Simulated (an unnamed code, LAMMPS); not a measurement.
# Charge trapping in a frame of amorphous poly(phenylene vinylene) with methane (capped chains of 2 units) from 250 K (138 atoms), part 3 of 4

Does an extra electron or hole in a frame of amorphous poly(phenylene vinylene) with methane (capped chains of 2 units) from 250 K (138 atoms) stay spread out, or do the atoms trap it?

unnamed code; Kohn-Sham DFT, RPBE+D3(BJ), PAW (set soft_2), plane waves.

The cell: 60 C and 78 H. The network of contacts between molecules at the start is that of the classical potential that made the cell. Only the Γ point is sampled, in a cell whose shortest periodic width is 11 Å.

So far. Step 3 (Relaxation): The relaxation converged after 26 steps, 5.74 eV below its start, with a largest force component of 0.043 eV/Å. Step 5 (An extra electron, atoms held): An extra electron, atoms held: the energy stands 2.40 eV above that of the reference, with a moment of 1.00 μB.

**6. An extra electron, atoms relaxed**

The atoms now respond to the charge; the energy gained comes from screening by the atoms, from trapping if the charge localises, and from any strain left in the reference.

File input.yaml:

```yaml
crystal:
  lattice:
    - [11.29937, 0.0, 0.0]
    - [0.0, 11.29937, 0.0]
    - [0.0, 0.0, 11.29937]
  atoms:
    [... the 138 atom lines of step 4 ...]
total_charge: -1
kpoints:
  mp_grid: { grid: [1, 1, 1] }
hamiltonian:
  xc: rpbe
  dispersion: d3bj
scf:
  occupations: { method: fermi_dirac, width: 0.01 }
  lower_state_search: "off"
output:
  forces: true
magnetization:
  spin_polarized: true
  initial_magnetization: 1
relax:
  f_tol: 0.05
  max_steps: 90
```

On the command line:

```
$ dft run input.yaml --threads 4 --pin off --max-ram 8192MiB --backend cpu --events-out ev --progress --plain --runs-dir out
```

Numbers of over 12 decimals in the logs are rounded to 6 here.

The program printed:

```text
[...]
Crystal: 138 atoms, lattice volume = 1442.656 Å³
Basis set: ecut = 420 eV, 28257 PW (Γ), exchange–correlation on 160×160×160 points (8 copies of the dense FFT grid, shifted against one another)
Bands: 298, of which v1, the nominal top of the filled ones, is band 160 counted from 1 (159 counted from 0)
Symmetry: 1 space group operations
[...]
k-points: 1
[...]
Starting moments: Σ|m| = 1 μB on 138 of 138 sites
[...]
SCF iter   1: F=—  HF=-16485.739011 eV  |F-HF|=—  |Δ(HF+E_count)|=         —  Δρ=5.62e-2 (↑5.59e-2 ↓5.62e-2)  dr2=2.06e2  dr2_m=2.60e-2  M=1.000 μB ∫|m|=1.023 μB  β_m=1.00  ethr=3.10e-3  ⟨swp⟩=5.0  Hψ=2412  notcnv=0  defer=232
[...]
SCF iter  21: F=-16415.372097 eV  HF=-16415.372098 eV  |F-HF|=6.04e-7  |Δ(HF+E_count)|=   7.79e-7  Δρ=4.82e-6 (↑4.82e-6 ↓3.52e-6)  dr2=9.35e-7  dr2_m=1.72e-7  M=1.000 μB ∫|m|=1.214 μB  ethr=3.80e-9  ⟨swp⟩=1.5  Hψ=1186  notcnv=0
SCF 1 converged in 21 iterations: F = -16415.372097 eV  dr2 = 9.35e-7
[...]
relax step   1: F+E_penalty+E_count = -16415.37209729 eV  Δ(F+E_penalty+E_count) = +0.000e0 eV  max|allowed force component| = 8.076e-1 eV/Å  Δτ_max = 0.0000 Å  (21 SCF iters, dr2 threshold 6.25e-5 eV, accepted)
[...]
relax step   2: F+E_penalty+E_count = -16415.40706889 eV  Δ(F+E_penalty+E_count) = -3.497e-2 eV  max|allowed force component| = 4.434e-1 eV/Å  Δτ_max = 0.0477 Å  (12 SCF iters, dr2 threshold 4.08e-5 eV, accepted)
[...]
relax step   3: F+E_penalty+E_count = -16415.42154733 eV  Δ(F+E_penalty+E_count) = -1.448e-2 eV  max|allowed force component| = 4.943e-2 eV/Å  Δτ_max = 0.0510 Å  (13 SCF iters, dr2 threshold 1.23e-5 eV, accepted)
[...]
relax step   4: F+E_penalty+E_count = -16415.42154764 eV  Δ(F+E_penalty+E_count) = -3.084e-7 eV  max|allowed force component| = 4.918e-2 eV/Å  Δτ_max = 0.0000 Å  (6 SCF iters, accepted)
SCF converged after 6 iterations
Magnetization: 0.9997 μB (159.9999 up, 159.0001 down)
Absolute magnetization: 1.2299 μB (∫|ρ↑−ρ↓|, with the PAW one-centre terms)
[...]
Per-site moments (μB) at R_I (Å): [(-0.000211247, 0.452465), (0.00631644, 0.579005), (-0.000499775, 0.449767), (0.00147553, 0.449208), (0.0013205, [...]
Free energy (F): -16415.421548 eV
[...]
Internal energy: -16415.414319 eV  (E = F + TS)
E sigma→0 (E₀):  -16415.417933 eV
Entropy (-TS):   -0.007229 eV (-0.052 meV/atom)
Fermi energy:    2.375533 eV
[...]
--- Forces (eV/Å), atoms counted from 1 ---
  atom   1  C      0.00637909     0.00460777     0.00252812
  atom   2  C     -0.00426276     0.00761827     0.00511809
  atom   3  C     -0.00089211    -0.01148751    -0.01276077
  atom   4  C      0.00132809    -0.01733705    -0.00752705
  atom   5  C     -0.00674677     0.01990619    -0.02370929
  atom   6  C      0.00338562     0.00674597     0.01495939
  atom   7  C     -0.00767476     0.00716275     0.00184166
  atom   8  C      0.01733549     0.02026264     0.04777600
  atom   9  C     -0.03604247    -0.00559091    -0.04333895
  atom  10  C     -0.00207959    -0.03148268     0.02396310
  atom  11  C     -0.01109349    -0.01043619    -0.01555757
  atom  12  C     -0.01603671    -0.01666061     0.00815944
  atom  13  C      0.00906036     0.01964017    -0.01913583
  atom  14  C      0.01030390     0.00488275     0.00492475
[...]
atom 137  H      0.01454274     0.00748905     0.00448285
  atom 138  H     -0.00198945    -0.00731552    -0.00544187
  max |Σ_I F_I| component: 3.03e-6 eV/Å
--- Relaxed structure (4 steps of the walk, 4 accepted, 0 SCFs on fresh bases) ---
  F+E_penalty+E_count = -16415.42154764 eV   max|allowed force component| = 4.918e-2 eV/Å
  atoms:
    - { symbol: C, position: [0.919838, 0.506157, 0.941510] }
    - { symbol: C, position: [0.960148, 0.453032, 0.056840] }
    - { symbol: C, position: [0.986593, 0.524375, 0.155203] }
    - { symbol: C, position: [0.020937, 0.474990, 0.262804] }
[...]
- { symbol: H, position: [0.377527, 0.514953, 0.370104] }
```

Run time: 40 s. Hardware: 4 threads of INTEL XEON PLATINUM 8581C at 2.30GHz (Emerald Rapids), shared host; peak memory 2.5 GiB.

The relaxation converged after 4 steps, 0.0495 eV below its start, with a largest force component of 0.049 eV/Å.

An extra electron, atoms relaxed: the energy stands 2.35 eV above that of the reference, with a moment of 1.00 μB.

**7. An extra electron, levels at the relaxed geometry**

A single point at the new geometry gives levels and spin density.

File input.yaml:

```yaml
crystal:
  lattice:
    - [11.29937, 0.0, 0.0]
    - [0.0, 11.29937, 0.0]
    - [0.0, 0.0, 11.29937]
  atoms:
    - { symbol: C, position: [0.91984, 0.50616, 0.94151] }
    - { symbol: C, position: [0.96015, 0.45303, 0.05684] }
    - { symbol: C, position: [0.98659, 0.52437, 0.1552] }
    - { symbol: C, position: [0.02094, 0.47499, 0.2628] }
    - { symbol: C, position: [0.02986, 0.35116, 0.27708] }
    - { symbol: C, position: [0.00299, 0.27987, 0.17791] }
    [... 126 atom lines left out ...]
    - { symbol: H, position: [0.167, 0.57605, 0.82211] }
    - { symbol: C, position: [0.3908, 0.42155, 0.34815] }
    - { symbol: H, position: [0.46938, 0.41392, 0.29196] }
    - { symbol: H, position: [0.40356, 0.37129, 0.42995] }
    - { symbol: H, position: [0.31327, 0.38748, 0.3013] }
    - { symbol: H, position: [0.37753, 0.51495, 0.3701] }
total_charge: -1
kpoints:
  mp_grid: { grid: [1, 1, 1] }
hamiltonian:
  xc: rpbe
  dispersion: d3bj
scf:
  occupations: { method: fermi_dirac, width: 0.01 }
  lower_state_search: "off"
output:
  forces: true
  stress: true
  populations: true
  dos:
    method: { smearing: { sigma: 0.08 } }
    de: 0.1
    projected: { site_lists: { C: [C], H: [H] } }
  eigenvalues: true
  write_density: true
  write_potential: true
  volumetric_format: npy
magnetization:
  spin_polarized: true
  initial_magnetization: 1
```

The program printed:

```text
[...]
Crystal: 138 atoms, lattice volume = 1442.656 Å³
Basis set: ecut = 420 eV, 28257 PW (Γ), exchange–correlation on 160×160×160 points (8 copies of the dense FFT grid, shifted against one another)
Bands: 298, of which v1, the nominal top of the filled ones, is band 160 counted from 1 (159 counted from 0)
Symmetry: 1 space group operations
[...]
k-points: 1
[... 6 lines on functional and potentials left out ...]
Starting moments: Σ|m| = 1 μB on 138 of 138 sites
[...]
SCF iter   1: F=—  HF=-16485.401480 eV  |F-HF|=—  |Δ(HF+E_count)|=         —  Δρ=5.61e-2 (↑5.58e-2 ↓5.61e-2)  dr2=2.05e2  dr2_m=4.15e-2  M=1.000 μB ∫|m|=1.024 μB  β_m=1.00  ethr=3.10e-3  ⟨swp⟩=5.0  Hψ=2406  notcnv=0  defer=234
[...]
SCF iter   2: F=—  HF=-16440.844267 eV  |F-HF|=—  |Δ(HF+E_count)|=         —  Δρ=3.59e-2 (↑3.59e-2 ↓3.59e-2)  dr2=7.69e1  dr2_m=3.66e-2  M=0.615 μB ∫|m|=0.809 μB  β_m=0.30  ethr=3.10e-3  ⟨swp⟩=2.0  Hψ=1010  notcnv=0  defer=262
[...]
SCF iter  11: F=—  HF=-16415.423433 eV  |F-HF|=—  |Δ(HF+E_count)|=   1.28e-2  Δρ=5.91e-4 (↑5.91e-4 ↓3.91e-4)  dr2=5.34e-2  dr2_m=5.34e-4  M=0.994 μB ∫|m|=1.189 μB  β_m=0.30  ethr=7.22e-5  ⟨swp⟩=1.0  Hψ=340  notcnv=0  defer=256
[...]
SCF iter  13: F=—  HF=-16415.421173 eV  |F-HF|=—  |Δ(HF+E_count)|=   1.63e-2  Δρ=3.02e-4 (↑3.00e-4 ↓3.02e-4)  dr2=4.19e-3  dr2_m=9.31e-4  M=0.995 μB ∫|m|=1.195 μB  β_m=0.22  ethr=1.67e-5  ⟨swp⟩=3.0  Hψ=365  notcnv=0  defer=256
[...]
SCF iter  23: F=-16415.421541 eV  HF=-16415.421541 eV  |F-HF|=2.12e-9  |Δ(HF+E_count)|=   8.49e-9  Δρ=3.47e-7 (↑3.47e-7 ↓2.21e-7)  dr2=4.66e-9  dr2_m=6.39e-10  M=1.000 μB ∫|m|=1.230 μB  β_m=0.69  ethr=6.23e-12  ⟨swp⟩=5.5  Hψ=2474  notcnv=0
SCF iter  24: F=-16415.421541 eV  HF=-16415.421541 eV  |F-HF|=9.13e-10  |Δ(HF+E_count)|=   1.33e-9  Δρ=1.36e-7 (↑1.36e-7 ↓9.40e-8)  dr2=1.22e-9  dr2_m=8.48e-11  M=1.000 μB ∫|m|=1.230 μB  ethr=1.46e-12  ⟨swp⟩=5.0  Hψ=2427  notcnv=0
SCF 1 converged in 24 iterations: F = -16415.421541 eV  dr2 = 1.22e-9
[...]
SCF converged after 24 iterations
Magnetization: 0.9997 μB (159.9999 up, 159.0001 down)
Absolute magnetization: 1.2299 μB (∫|ρ↑−ρ↓|, with the PAW one-centre terms)
[...]
Per-site moments (μB) at R_I (Å): [(-0.000211145, 0.452426), (0.0063147, 0.579018), (-0.000499326, 0.449789), (0.00147549, 0.449238), (0.00132081, 0.582481), [...]
Free energy (F): -16415.421541 eV
[...]
Internal energy: -16415.414308 eV  (E = F + TS)
E sigma→0 (E₀):  -16415.417924 eV
Entropy (-TS):   -0.007233 eV (-0.052 meV/atom)
Fermi energy:    2.375535 eV
[...]
Σ components = -16415.421541   (vs F -16415.421541, Δ=0.00e0)
--- Forces (eV/Å), atoms counted from 1 ---
  atom   1  C      0.00450418     0.00096053     0.00210247
  atom   2  C     -0.00511786     0.00640058     0.00266234
  atom   3  C      0.00002353    -0.00788932    -0.01139012
  atom   4  C      0.00173027    -0.01765069    -0.00461560
[...]
atom 138  H     -0.00221214    -0.00690314    -0.00506030
  max |Σ_I F_I| component: 7.44e-6 eV/Å
--- Stress (GPa, compression-positive) ---
       -0.462953       0.004835       0.025777
        0.004836      -0.445883      -0.051417
        0.025777      -0.051415      -0.315276
  P = ⅓ Tr σ = -0.4080 GPa (-4.080 kbar)
--- Band table (eV) ---
[...]
--- Löwdin populations: 138 sites ---
  site symbol       q [e]    m [muB]
     0      C      4.4467    -0.0008
     1      C      3.9440     0.0172
     2      C      4.1395    -0.0021
[...]
137      H      0.8071    -0.0000
  spilling = 0.013247 (of n_electrons = 319.000000)
```

Run time: 24 s. Hardware: 4 threads; peak memory 2.6 GiB; 93 s of CPU time.

An extra electron, levels at the relaxed geometry: the energy stands 2.35 eV above that of the reference, with a moment of 1.00 μB.

The levels nearest the highest filled one (over half full), pooled over k-points and spins:

| level less the highest filled one (eV) | occupation |
| --- | --- |
| -2.21 | 1 |
| -2.20 | 1 |
| -2.09 | 1 |
| 0 | 0.883 |
| 0.0404 | 0.117 |
| 0.110 | 0 |
| 0.175 | 0 |
| 0.207 | 0 |

Spin density in the ab plane at fractional z = 0.139, with atoms of C and H within 0.2 Å of it.

Ten even steps from '_' (-0.29 × 1e-2 e/Å³) to '@' (3.05 × 1e-2 e/Å³), each cell a mean:
```
==..____......____________________________________........__..--
--____::--::....____________________........______......::::....
..__::@@@@==::..__________________....--::....____......::--====
__::**%%++::....____________________::##**::..______......::::..
..==@@%%::______________________..::::==--..________........____
..::----::..____________________..::--::________________________
............______________________....__________________________
__........__________________________________..__________________
________________________________________........________________
__________________________________________....__________________
________________________________________________________________
________________________________________________________________
________________________________________________________________
__________________________________________________________..____
________________________________________________________________
__....__________________________________________________________
..::::..________________________________________________........
..--::....______________________________________..______........
........______________________________________..::............__
__....______________________________......____..::....__________
____________________________________......____......____________
________________________....________....________________________
....____________________....________________________________....
::..________________________________________________________..::
```
Columns run along a (11.3 Å), rows up along b (11.3 Å). Atoms in or near the plane, at fractional coordinates: C at (0.99, 0.52), C at (0.31, 0.13), H at (0.98, 0.62), H at (0.40, 0.08), H at (0.25, 0.06), C at (0.69, 0.73), C at (0.65, 0.23), H at (0.60, 0.15), H at (0.75, 0.20), C at (0.99, 0.92), C at (0.10, 0.85), H at (0.37, 0.57).

**8. Neutral at the geometry of the electron**

The neutral cell at the new geometry gives the energy of that geometry without the charge.

File input.yaml:

```yaml
crystal:
  lattice:
    - [11.29937, 0.0, 0.0]
    - [0.0, 11.29937, 0.0]
    - [0.0, 0.0, 11.29937]
  atoms:
    [... the 138 atom lines of step 7 ...]
kpoints:
  mp_grid: { grid: [1, 1, 1] }
hamiltonian:
  xc: rpbe
  dispersion: d3bj
scf:
  occupations: { method: fermi_dirac, width: 0.025 }
output:
  forces: true
  stress: true
  populations: true
  dos:
    method: { smearing: { sigma: 0.08 } }
    de: 0.1
    projected: { site_lists: { C: [C], H: [H] } }
  eigenvalues: true
```

The program printed:

```text
[...]
Crystal: 138 atoms, lattice volume = 1442.656 Å³
Basis set: ecut = 420 eV, 28257 PW (Γ), exchange–correlation on 160×160×160 points (8 copies of the dense FFT grid, shifted against one another)
Bands: 297, of which v1, the nominal top of the filled ones, is band 159 counted from 1 (158 counted from 0)
Symmetry: 1 space group operations
[...]
k-points: 1
[...]
SCF iter   1: F=—  HF=-16417.742535 eV  |F-HF|=—  |Δ(HF+E_count)|=         —  Δρ=5.41e-3  dr2=3.72e-1  ethr=1.77e-3  ⟨swp⟩=6.0  Hψ=1386  notcnv=0  defer=49
[...]
SCF iter   8: F=—  HF=-16417.720135 eV  |F-HF|=—  |Δ(HF+E_count)|=   4.93e-7  Δρ=3.93e-6  dr2=3.39e-7  ethr=9.52e-10  ⟨swp⟩=2.0  Hψ=323  notcnv=0  defer=133
SCF iter   9: F=-16417.720135 eV  HF=-16417.720135 eV  |F-HF|=4.61e-8  |Δ(HF+E_count)|=   1.15e-7  Δρ=1.92e-6  dr2=7.92e-8  ethr=3.14e-11  ⟨swp⟩=15.0  Hψ=2016  notcnv=0
SCF 1 converged in 9 iterations: F = -16417.720135 eV  dr2 = 7.92e-8
[...]
SCF converged after 9 iterations
Free energy (F): -16417.720135 eV
[...]
Internal energy: -16417.720135 eV  (E = F + TS)
E sigma→0 (E₀):  -16417.720135 eV
Fermi energy:    1.177755 eV
[...]
Σ components = -16417.720135   (vs F -16417.720135, Δ=0.00e0)
--- Forces (eV/Å), atoms counted from 1 ---
  atom   1  C      0.00198566     0.00239862    -0.02289909
  atom   2  C      0.00265755     0.01120882     0.05418356
  atom   3  C     -0.00999534    -0.03730725    -0.04944913
  atom   4  C     -0.00131508    -0.07376955     0.03650990
[...]
atom 138  H     -0.01823091     0.00189506    -0.00457792
  max |Σ_I F_I| component: 1.25e-4 eV/Å
--- Stress (GPa, compression-positive) ---
       -0.340146       0.092520       0.060454
        0.092520      -0.466572      -0.212171
        0.060454      -0.212170      -0.291504
  P = ⅓ Tr σ = -0.3661 GPa (-3.661 kbar)
--- Band table (eV) ---
[...]
--- Löwdin populations: 138 sites ---
  site symbol       q [e]
     0      C      4.4430
     1      C      3.9325
     2      C      4.1337
[...]
137      H      0.8086
  spilling = 0.013342 (of n_electrons = 318.000000)
```

Elapsed: 7 s, on 4 threads; peak memory 1.6 GiB; 26 s of CPU time.

Neutral at the geometry of the electron: the energy stands 0.0477 eV above that of the reference.

(Continued in part 4 of 4.)

[Logs are printed without paths, hosts, clocks, repeated set-up lines and the standing remarks that a program may print on its own settings, such as how far it seeks lower states.]

[Hosts, paths, dates, database ids (printed as entryN), source tags and the programs' standing remarks are cut or masked in the printed files.]
